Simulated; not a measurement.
# Calculated records

## 1T-HgBr2 monolayer in a perpendicular field

The cell holds 3 atoms: 2 Br and 1 Hg. Its edges and angles: a = 4.061 Å, b = 4.061 Å, c = 21.219 Å, α = 90.0°, β = 90.0°, γ = 120.0°. Vacuum lies along c.

```xyz
3
Lattice="4.0608 0.0000 0.0000 -2.0304 3.5168 0.0000 0.0000 0.0000 21.2193" Properties=species:S:1:pos:R:3
Br    2.0304    1.1723    9.0000
Hg    0.0000    0.0000   10.6097
Br    0.0000    2.3445   12.2193
```

- method: plane-wave DFT, PBE-D3(BJ), built-in PAW (set soft_1); PAW set soft_1 (and 1 further level or step)
- program: unnamed code
- settings of one run: cutoff 420 eV, 18×18×1 k-mesh, smearing width 0.02585 eV, 1 layers, stack 1T-HgBr2 monolayer, PAW set soft 1
- cost: 4 runs, 1.9 min in all on 2 threads of Arm Neoverse V1, shared host (the runs of this entry)
- notes: The program’s warnings: xc potential rough in thin density. Semilocal functionals give gaps that are too small, and excitons are not included. Spin-orbit coupling is left out, which matters for the bands of elements this heavy.
- gap without field: 2.10 eV
- ionisation energy, upper face: 6.92 eV
- electron affinity, upper face: 4.82 eV
- equivalent conductor thickness, atoms held: 4.82 Å

The induced dipole equals that of a perfect conductor 4.82 Å thick, while the outer atoms lie 3.22 Å apart; an out-of-plane ε follows only once a thickness t is chosen, by 1 − 1/ε = 4.82 Å / t. The gap stays within 0.01 eV of 2.10 eV over the fields run, up to 0.1 V/Å in size.

[Logs are printed without paths, hosts, clocks, repeated set-up lines and the standing remarks that a program may print on its own settings, such as how far it seeks lower states.]

[Hosts, paths, dates, database ids (printed as entryN), source tags and the programs' standing remarks are cut or masked in the printed files.]

[Maps of the electrostatic potential energy from the program leave out the sawtooth potential of an applied field or a dipole correction, so their vacuum need not be flat; planar profiles and work functions include it.]
